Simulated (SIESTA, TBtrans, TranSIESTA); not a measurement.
# Transport through 3 Al atoms in a Si chain, part 3 of 4

Aim: the current through 3 Al atoms in a Si chain as the bias grows, with the potential solved under bias. The current runs along the third cell vector; the first and last atoms are layers of the leads.

SIESTA 5.4.2, TranSIESTA 5.4.2 and TBtrans 5.4.2; PBE, numerical atomic orbitals (DZP), PseudoDojo norm-conserving files converted to PSML; Green functions with half-infinite leads (the session's first sound run).

So far, transmission at the Fermi level: step 4 (transmission at zero bias) 2.29. Also open channels of the lead: step 4 3.00.

**6. Transmission and current under bias, bias 0.2 V**

This step: PBE, numerical atomic orbitals (DZP), PseudoDojo norm-conserving files converted to PSML; open system by non-equilibrium Green functions (TBtrans 5.4.2).

The transmission is formed anew from the Hamiltonian under bias, and the current is its integral weighted by the difference of the leads' Fermi functions.

Contents of TBT.fdf:

```
TS.Voltage 0.2 eV
%block TBT.k
  1 0 0 0.0
  0 1 0 0.0
  0 0 1 0.0
%endblock TBT.k
%block TBT.Contour.line
  from -2.0125 eV to 2.0125 eV
  delta 0.025 eV
  method mid-rule
%endblock TBT.Contour.line
TBT.T.Bulk true
TBT.DOS.Gf true
TBT.T.Eig 3
TBT.Elecs.Eta 0.0001 eV
TBT.DOS.A true
TBT.Current.Orb true
%include DEV.fdf
```

On the command line:

```
$ OMP_NUM_THREADS=1 mpirun -n 2 tbtrans TBT.fdf > main.tbt0.2.out
```

The log of the run:

```text
[set-up: chosen lines alone; mixer, timer, moment and ruler lines and repeats of a warning are left out throughout]
                           *  WELCOME TO TBtrans  *
reinit: Reading from file TBT.fdf
reinit: System Label: DEV
tbt: Number of transport k-points = 1
tbt: Electronic temperature (reference)             =  300.0000 K
tbt: Voltage                                        =    0.2000 Volts
tbt:           >> Electrodes <<
tbt: >> Left
tbt:   Chemical shift                               =    0.100000 eV
tbt:   Electronic temperature                       =  300.000000 K
tbt:   Electrode self-energy imaginary Eta          =  0.1000E-03 eV
tbt: >> Right
tbt:   Chemical shift                               =   -0.100000 eV
tbt:   Electronic temperature                       =  300.000000 K
tbt:   Electrode self-energy imaginary Eta          =  0.1000E-03 eV
ts:              >> TBtrans contour <<
 Left principal cell is perfect!
 Right principal cell is perfect!
Region (7): [A]-device
  [ 5 -- 11 ]
  [ 1 -- 4 ]
  [ 5 -- 8 ]
  [ 12 -- 15 ]
  [ 8 -- 11 ]
Region (3): [TRI] device region
tbt: [memory] sum of electrode and sparse: 837.496 kB
tbt: Estimated file size of DEV.TBT.nc: 3.984 MB
[...]
Currents (ensure entire Fermi function window):
Left -> Right, V [V] / I [A]: 0.200000     V / 0.175032E-04 A
Left -> Right, V [V] / P [W]: 0.200000     V / -.164964E-05 W
```

Run time: 2.1 s. Hardware: 2 MPI ranks of Intel Xeon Platinum 8559C (Emerald Rapids), shared host; peak memory 0.19 GiB.

Numbers from this step:

```
transmission at the Fermi level : 2.300
current                         : 3.50e-5 A, both spins
```

One spin; bias 0.2 V; set to 0 where a lead has no channel. Transmission against energy, zero at the mean Fermi level:

energy (eV), transmission and a bar:
```
   -2.000       0.00 
   -1.900       0.00 
   -1.800       0.00 
   -1.700       0.00 
   -1.600       0.00 
   -1.500       0.00 
   -1.400       0.00 
   -1.300       0.00 
   -1.200       0.01 
   -1.100       0.02 
   -1.000       0.02 
   -0.900       0.04 
   -0.800       0.10 #
   -0.700       0.19 ##
   -0.600       0.31 ###
   -0.500       0.48 #####
   -0.400       0.74 ########
   -0.300       1.11 ###########
   -0.200       1.56 ################
   -0.100       1.99 ####################
    0.000       2.30 ########################
    0.100       2.46 #########################
    0.200       2.51 ##########################
    0.300       2.51 ##########################
    0.400       2.50 ##########################
    0.500       2.49 ##########################
    0.600       2.48 #########################
    0.700       2.49 ##########################
    0.800       2.50 ##########################
    0.900       2.52 ##########################
    1.000       2.55 ##########################
    1.100       2.58 ##########################
    1.200       2.61 ###########################
    1.300       2.65 ###########################
    1.400       2.69 ############################
    1.500       2.73 ############################
    1.600       2.77 ############################
    1.700       2.82 #############################
    1.800       2.86 #############################
    1.900       2.90 ##############################
    2.000       2.93 ##############################
```

The current is 35.0 μA for both spins, so I/V is 2.26 G0. TBtrans prints one spin, half of that. By hand: Landauer's sum over the window from -0.1 to 0.1 eV: T at five even points is 1.99, 2.16, 2.30, 2.40, 2.46, Simpson's rule gives a mean of 2.27, and I ≈ 77.48 µS × 2.27 × 0.2 V = 35.2 μA, with sharp Fermi edges.

**7. The open system under bias, bias 0.4 V**

This step: PBE, numerical atomic orbitals (DZP), PseudoDojo norm-conserving files converted to PSML; open system by non-equilibrium Green functions (TranSIESTA 5.4.2).

The bias moves on to 0.4 V from the last converged density.

Contents of DEV.fdf:

```
SystemLabel DEV
NumberOfAtoms 15
NumberOfSpecies 2
%block ChemicalSpeciesLabel
  1 14 Si
  2 13 Al
%endblock ChemicalSpeciesLabel
LatticeConstant 1.0 Ang
%block LatticeVectors
  9.000000 0.000000 0.000000
  0.000000 9.000000 0.000000
  0.000000 0.000000 33.547800
%endblock LatticeVectors
AtomicCoordinatesFormat Ang
%block AtomicCoordinatesAndAtomicSpecies
  4.500000 4.500000 1.100000 1
  4.500000 4.500000 3.300000 1
  4.500000 4.500000 5.500000 1
  4.500000 4.500000 7.700000 1
  4.500000 4.500000 9.900000 1
  4.500000 4.500000 12.100000 1
  4.500000 4.500000 14.373900 2
  4.500000 4.500000 16.773900 2
  4.500000 4.500000 19.173900 2
  4.500000 4.500000 21.447800 1
  4.500000 4.500000 23.647800 1
  4.500000 4.500000 25.847800 1
  4.500000 4.500000 28.047800 1
  4.500000 4.500000 30.247800 1
  4.500000 4.500000 32.447800 1
%endblock AtomicCoordinatesAndAtomicSpecies
XC.Functional GGA
XC.Authors PBE
PAO.BasisSize DZP
PAO.EnergyShift 0.01 Ry
PAO.SplitNorm 0.15
Mesh.Cutoff 250 Ry
ElectronicTemperature 300 K
Spin non-polarized
MaxSCFIterations 120
SCF.MustConverge true
SCF.DM.Tolerance 0.002
SCF.H.Tolerance 0.03 eV
TS.SCF.DM.Tolerance 0.0001
TS.SCF.H.Tolerance 3.675e-04 Ry
SCF.Mixer.Method Pulay
SCF.Mixer.Weight 0.1
SCF.Mixer.History 4
WriteMullikenPop 1
%block kgrid.MonkhorstPack
  1 0 0 0.0
  0 1 0 0.0
  0 0 5 0.0
%endblock kgrid.MonkhorstPack
%block TS.Elecs
  Left
  Right
%endblock TS.Elecs
%block TS.Elec.Left
  HS ELEC.TSHS
  chemical-potential Left
  semi-inf-direction -A3
  electrode-position 1
  bulk true
  Eta 0.0001 eV
  Out-of-core true
  tbt.Out-of-core false
%endblock TS.Elec.Left
%block TS.Elec.Right
  HS ELEC.TSHS
  chemical-potential Right
  semi-inf-direction +A3
  electrode-position end -1
  bulk true
  Eta 0.0001 eV
  Out-of-core true
  tbt.Out-of-core false
%endblock TS.Elec.Right
%block TS.ChemPots
  Left
  Right
%endblock TS.ChemPots
%block TS.ChemPot.Left
  mu V/2
  contour.eq
    begin
      C-Left
      T-Left
    end
%endblock TS.ChemPot.Left
%block TS.Contour.C-Left
  part circle
  from -30.0 eV + V/2 to -10 kT + V/2
  points 25
  method g-legendre
%endblock TS.Contour.C-Left
%block TS.Contour.T-Left
  part tail
  from prev to inf
  points 10
  method g-fermi
%endblock TS.Contour.T-Left
%block TS.ChemPot.Right
  mu -V/2
  contour.eq
    begin
      C-Right
      T-Right
    end
%endblock TS.ChemPot.Right
%block TS.Contour.C-Right
  part circle
  from -30.0 eV - V/2 to -10 kT - V/2
  points 25
  method g-legendre
%endblock TS.Contour.C-Right
%block TS.Contour.T-Right
  part tail
  from prev to inf
  points 10
  method g-fermi
%endblock TS.Contour.T-Right
TS.Elecs.Neglect.Principal true
TS.Contours.Eq.Pole 2.5 eV
%block TS.Contours.nEq
  neq
%endblock TS.Contours.nEq
%block TS.Contour.nEq.neq
  part line
  from -|V|/2 - 5 kT to |V|/2 + 5 kT
  delta 0.02 eV
  method mid-rule
%endblock TS.Contour.nEq.neq
SaveElectrostaticPotential true
DM.UseSaveDM true
SolutionMethod transiesta
TS.Voltage 0.4 eV
TS.SCF.dQ.Converge false
TS.Contours.nEq.Eta 0.005 eV
```

On the command line:

```
$ OMP_NUM_THREADS=1 mpirun -n 2 siesta DEV.fdf > main.scf0.4.out
```

The log of the run:

```text
[...]
initatomlists: Number of atoms, orbitals, and projectors:     15   195   270
siesta: k-grid: Number of k-points = 3
ts: Voltage                                         =    0.4000 Volts
Attempting to read DM, EDM from TSDE file... Succeeded...
InitMesh: MESH = 90 x 90 x 320 = 2592000
[...]
iscf     Eharris(eV)        E_KS(eV)     FreeEng(eV)     dDmax    Ef(eV) dHmax(eV)
[...]
ts-scf:    8    -1969.582231    -1969.586344    -1969.586344  0.000456 -4.755412  0.004741
ts-q:    23.656    14.652     1.330    14.652     1.359  0.146E-02
[...]
ts-q:    23.655    14.652     1.329    14.652     1.359  0.110E-02
ts-scf:   11    -1969.580605    -1969.580839    -1969.580839  0.000054 -4.755412  0.001218
[...]
SCF Convergence by DM+H criterion
max |DM_out - DM_in|         :     0.0000536028
max |H_out - H_in|      (eV) :     0.0012180748
     Q(TS) - Q(dev)          :     0.0010989209
SCF cycle converged after 11 iterations
Total charge                  [Q]  :     57.00110
Excess charge                [dQ]  :  1.09892E-03
siesta:         Total =   -1535.734951
siesta:         Fermi =      -4.755412
dhscf: Vacuum level (max, mean) =    0.162663   -0.191080 eV
Job completed
```

The job ended after 31 s (2 MPI ranks; peak memory 0.77 GiB).

Electrostatic, mean over the points within 1.5 Å of the atoms' projections. Potential energy less that at 0 V, bias 0.4 V against z:

z (Å), potential energy less that at 0 V, bias 0.4 V (eV) and a bar from the least value:
```
        0      0.200 ##############################
        1      0.192 #############################
        2      0.183 #############################
        3      0.175 ############################
        4      0.168 ############################
        5      0.162 ###########################
        6      0.163 ###########################
        7      0.181 #############################
        8      0.194 ##############################
        9      0.115 ########################
       10      0.065 ####################
       11      0.042 ##################
       12      0.038 ##################
       13      0.014 ################
       14      0.041 ##################
       15      0.010 ################
       16      0.029 #################
       17     -0.021 #############
       18     -0.052 ###########
       19     -0.077 #########
       20     -0.083 #########
       21     -0.021 #############
       22     -0.020 ##############
       23     -0.021 #############
       24     -0.110 #######
       25     -0.177 ##
       26     -0.200 
       27     -0.176 ##
       28     -0.168 ##
       29     -0.169 ##
       30     -0.174 ##
       31     -0.181 #
       32     -0.189 #
       33     -0.197
```

The open region is not held to a fixed charge; it ends 0.0011 electron over neutrality, which is small. Over a third of the bias falls in the electrode layers or within 2 Å of them; a longer scattering region was not tried.

**8. Transmission and current under bias, bias 0.4 V**

This step: PBE, numerical atomic orbitals (DZP), PseudoDojo norm-conserving files converted to PSML; open system by non-equilibrium Green functions (TBtrans 5.4.2).

Edit TBT.fdf of step 6 so:

```diff
@@ -1,2 +1,2 @@
-TS.Voltage 0.2 eV
+TS.Voltage 0.4 eV
 %block TBT.k
```

On the command line:

```
$ OMP_NUM_THREADS=1 mpirun -n 2 tbtrans TBT.fdf > main.tbt0.4.out
```

The log of the run:

```text
[set-up: chosen lines alone; mixer, timer, moment and ruler lines and repeats of a warning are left out throughout]
                           *  WELCOME TO TBtrans  *
reinit: Reading from file TBT.fdf
reinit: System Label: DEV
tbt: Number of transport k-points = 1
tbt: Electronic temperature (reference)             =  300.0000 K
tbt: Voltage                                        =    0.4000 Volts
tbt:           >> Electrodes <<
tbt: >> Left
tbt:   Chemical shift                               =    0.200000 eV
tbt:   Electronic temperature                       =  300.000000 K
[...]
tbt:   Electronic temperature                       =  300.000000 K
tbt:   Electrode self-energy imaginary Eta          =  0.1000E-03 eV
ts:              >> TBtrans contour <<
 Left principal cell is perfect!
 Right principal cell is perfect!
Region (7): [A]-device
  [ 5 -- 11 ]
  [ 1 -- 4 ]
  [ 5 -- 8 ]
  [ 12 -- 15 ]
  [ 8 -- 11 ]
Region (3): [TRI] device region
tbt: [memory] sum of electrode and sparse: 837.496 kB
tbt: Estimated file size of DEV.TBT.nc: 3.984 MB
[...]
Currents (ensure entire Fermi function window):
Left -> Right, V [V] / I [A]: 0.400000     V / 0.344268E-04 A
Left -> Right, V [V] / P [W]: 0.400000     V / -.634714E-05 W
```

Run time: 2.3 s. Hardware: 2 MPI ranks; peak memory 0.19 GiB.

One spin; bias 0.4 V; set to 0 where a lead has no channel. The transmission by energy, zero at the mean Fermi level:

energy (eV), transmission and a bar:
```
   -2.000       0.00 
   -1.800       0.00 
   -1.600       0.00 
   -1.400       0.00 
   -1.200       0.00 
   -1.000       0.03 
   -0.800       0.07 #
   -0.600       0.31 ###
   -0.400       0.77 ########
   -0.200       1.61 ################
    0.000       2.33 ########################
    0.200       2.52 ##########################
    0.400       2.51 ##########################
    0.600       2.50 ##########################
    0.800       2.52 ##########################
    1.000       2.56 ##########################
    1.200       2.62 ###########################
    1.400       2.69 ############################
    1.600       2.78 ############################
    1.800       2.86 #############################
    2.000       2.93 ##############################
```

The current is 68.9 μA for both spins, so I/V is 2.22 G0. TBtrans prints one spin, half of that.

**9. The open system under bias, bias 0.6 V**

This step: PBE, numerical atomic orbitals (DZP), PseudoDojo norm-conserving files converted to PSML; open system by non-equilibrium Green functions (TranSIESTA 5.4.2).

The bias moves on to 0.6 V from the last converged density.

Edit DEV.fdf of step 7 so:

```diff
@@ -136,3 +136,3 @@
 SolutionMethod transiesta
-TS.Voltage 0.4 eV
+TS.Voltage 0.6 eV
 TS.SCF.dQ.Converge false
```

On the command line:

```
$ OMP_NUM_THREADS=1 mpirun -n 2 siesta DEV.fdf > main.scf0.6.out
```

The log of the run:

```text
[...]
initatomlists: Number of atoms, orbitals, and projectors:     15   195   270
siesta: k-grid: Number of k-points = 3
ts: Voltage                                         =    0.6000 Volts
Attempting to read DM, EDM from TSDE file... Succeeded...
InitMesh: MESH = 90 x 90 x 320 = 2592000
[...]
iscf     Eharris(eV)        E_KS(eV)     FreeEng(eV)     dDmax    Ef(eV) dHmax(eV)
[...]
ts-scf:    9    -1969.414651    -1969.417130    -1969.417130  0.000277 -4.755412  0.003249
ts-q:    23.664    14.652     1.317    14.652     1.360 -0.196E-02
[...]
ts-q:    23.664    14.652     1.317    14.652     1.360 -0.210E-02
ts-scf:   12    -1969.412855    -1969.412374    -1969.412374  0.000052 -4.755412  0.001111
[...]
SCF Convergence by DM+H criterion
max |DM_out - DM_in|         :     0.0000518111
max |H_out - H_in|      (eV) :     0.0011105019
     Q(TS) - Q(dev)          :    -0.0020978974
SCF cycle converged after 12 iterations
Total charge                  [Q]  :     56.99790
Excess charge                [dQ]  : -2.09790E-03
siesta:         Total =   -1535.566486
siesta:         Fermi =      -4.755412
dhscf: Vacuum level (max, mean) =    0.262662   -0.198072 eV
Job completed
```

It took 35 s on 2 MPI ranks; peak memory 0.78 GiB.

Electrostatic, mean over the points within 1.5 Å of the atoms' projections. Potential energy less that at 0 V, bias 0.6 V against z:

z (Å), potential energy less that at 0 V, bias 0.6 V (eV) and a bar from the least value:
```
        0      0.300 ##############################
        2      0.275 #############################
        4      0.251 ############################
        6      0.244 ###########################
        8      0.290 ##############################
       10      0.089 ####################
       12      0.074 ###################
       14      0.048 #################
       16      0.030 #################
       18     -0.086 ###########
       20     -0.148 ########
       22     -0.034 #############
       24     -0.166 #######
       26     -0.304 
       28     -0.255 ##
       30     -0.263 ##
       32     -0.283 #
```

The open region is not held to a fixed charge; it ends 0.0021 electron under neutrality, which is small. Over a third of the bias falls in the electrode layers or within 2 Å of them; a longer scattering region was not tried.

**10. Transmission and current under bias, bias 0.6 V**

This step: PBE, numerical atomic orbitals (DZP), PseudoDojo norm-conserving files converted to PSML; open system by non-equilibrium Green functions (TBtrans 5.4.2).

Edit TBT.fdf of step 8 so:

```diff
@@ -1,2 +1,2 @@
-TS.Voltage 0.4 eV
+TS.Voltage 0.6 eV
 %block TBT.k
```

On the command line:

```
$ OMP_NUM_THREADS=1 mpirun -n 2 tbtrans TBT.fdf > main.tbt0.6.out
```

The log of the run:

```text
[set-up: chosen lines alone; mixer, timer, moment and ruler lines and repeats of a warning are left out throughout]
                           *  WELCOME TO TBtrans  *
reinit: Reading from file TBT.fdf
reinit: System Label: DEV
tbt: Number of transport k-points = 1
tbt: Electronic temperature (reference)             =  300.0000 K
tbt: Voltage                                        =    0.6000 Volts
tbt:           >> Electrodes <<
tbt: >> Left
tbt:   Chemical shift                               =    0.300000 eV
tbt:   Electronic temperature                       =  300.000000 K
[...]
tbt:   Electronic temperature                       =  300.000000 K
tbt:   Electrode self-energy imaginary Eta          =  0.1000E-03 eV
ts:              >> TBtrans contour <<
 Left principal cell is perfect!
 Right principal cell is perfect!
Region (7): [A]-device
  [ 5 -- 11 ]
  [ 1 -- 4 ]
  [ 5 -- 8 ]
  [ 12 -- 15 ]
  [ 8 -- 11 ]
Region (3): [TRI] device region
tbt: [memory] sum of electrode and sparse: 837.496 kB
tbt: Estimated file size of DEV.TBT.nc: 3.984 MB
[...]
Currents (ensure entire Fermi function window):
Left -> Right, V [V] / I [A]: 0.600000     V / 0.504742E-04 A
Left -> Right, V [V] / P [W]: 0.600000     V / -.135532E-04 W
```

Elapsed: 2.4 s, on 2 MPI ranks; peak memory 0.2 GiB.

One spin; bias 0.6 V; set to 0 where a lead has no channel. Transmission against energy, zero at the mean Fermi level:

```csv
energy (eV),transmission
-2.000,0
-1.900,0
-1.800,0
-1.700,0
-1.600,0
-1.500,0
-1.400,0
-1.300,0
-1.200,0
-1.100,0
-1.000,0.0377
-0.900,0.0483
-0.800,0.0755
-0.700,0.126
-0.600,0.295
-0.500,0.511
-0.400,0.812
-0.300,1.22
-0.200,1.69
-0.100,2.10
0.000,2.37
0.100,2.49
0.200,2.53
0.300,2.53
0.400,2.52
0.500,2.52
0.600,2.52
0.700,2.53
0.800,2.54
0.900,2.56
1.000,2.58
1.100,2.61
1.200,2.64
1.300,2.67
1.400,2.71
1.500,2.75
1.600,2.79
1.700,2.83
1.800,2.87
1.900,2.90
2.000,2.93
```

The current is 101 μA for both spins, so I/V is 2.17 G0. TBtrans prints one spin, half of that.

**11. The open system under bias, bias 0.8 V**

This step: PBE, numerical atomic orbitals (DZP), PseudoDojo norm-conserving files converted to PSML; open system by non-equilibrium Green functions (TranSIESTA 5.4.2).

The bias moves on to 0.8 V from the last converged density.

Edit DEV.fdf of step 9 so:

```diff
@@ -136,3 +136,3 @@
 SolutionMethod transiesta
-TS.Voltage 0.6 eV
+TS.Voltage 0.8 eV
 TS.SCF.dQ.Converge false
```

On the command line:

```
$ OMP_NUM_THREADS=1 mpirun -n 2 siesta DEV.fdf > main.scf0.8.out
```

The log of the run:

```text
[...]
initatomlists: Number of atoms, orbitals, and projectors:     15   195   270
siesta: k-grid: Number of k-points = 3
ts: Voltage                                         =    0.8000 Volts
Attempting to read DM, EDM from TSDE file... Succeeded...
InitMesh: MESH = 90 x 90 x 320 = 2592000
[...]
iscf     Eharris(eV)        E_KS(eV)     FreeEng(eV)     dDmax    Ef(eV) dHmax(eV)
[...]
ts-scf:    9    -1969.174610    -1969.184443    -1969.184443  0.000674 -4.755412  0.004562
ts-q:    23.672    14.652     1.304    14.652     1.361 -0.575E-02
[...]
ts-q:    23.672    14.652     1.304    14.652     1.361 -0.587E-02
ts-scf:   12    -1969.188405    -1969.185846    -1969.185846  0.000050 -4.755412  0.002556
[...]
SCF Convergence by DM+H criterion
max |DM_out - DM_in|         :     0.0000495792
max |H_out - H_in|      (eV) :     0.0025561503
     Q(TS) - Q(dev)          :    -0.0058657809
SCF cycle converged after 12 iterations
Total charge                  [Q]  :     56.99413
Excess charge                [dQ]  : -5.86578E-03
siesta:         Total =   -1535.339959
siesta:         Fermi =      -4.755412
dhscf: Vacuum level (max, mean) =    0.362662   -0.206718 eV
Job completed
```

Run time: 34 s. Hardware: 2 MPI ranks; peak memory 0.81 GiB.

Electrostatic, mean over the points within 1.5 Å of the atoms' projections. Potential energy less that at 0 V, bias 0.8 V against z:

```csv
z (Å),"potential energy less that at 0 V, bias 0.8 V (eV)"
0,0.400
1,0.384
2,0.367
3,0.350
4,0.335
5,0.324
6,0.325
7,0.359
8,0.387
9,0.208
10,0.108
11,0.101
12,0.120
13,0.0423
14,0.0515
15,-0.0311
16,0.0237
17,-0.0493
18,-0.118
19,-0.192
20,-0.225
21,-0.0974
22,-0.0568
23,-0.0387
24,-0.220
25,-0.369
26,-0.408
27,-0.360
28,-0.343
29,-0.344
30,-0.352
31,-0.364
32,-0.378
33,-0.394
```

The open region is not held to a fixed charge; it ends 0.0059 electron under neutrality, which is small. Over a third of the bias falls in the electrode layers or within 2 Å of them; a longer scattering region was not tried.

(Continued in part 4 of 4.)

[Logs are printed without paths, hosts, clocks, repeated set-up lines and the standing remarks that a program may print on its own settings, such as how far it seeks lower states.]

[Hosts, paths, dates, database ids (printed as entryN), source tags and the programs' standing remarks are cut or masked in the printed files.]

[The hand estimate by Mott's formula is printed only where it lies within 25 % of the full integral.]
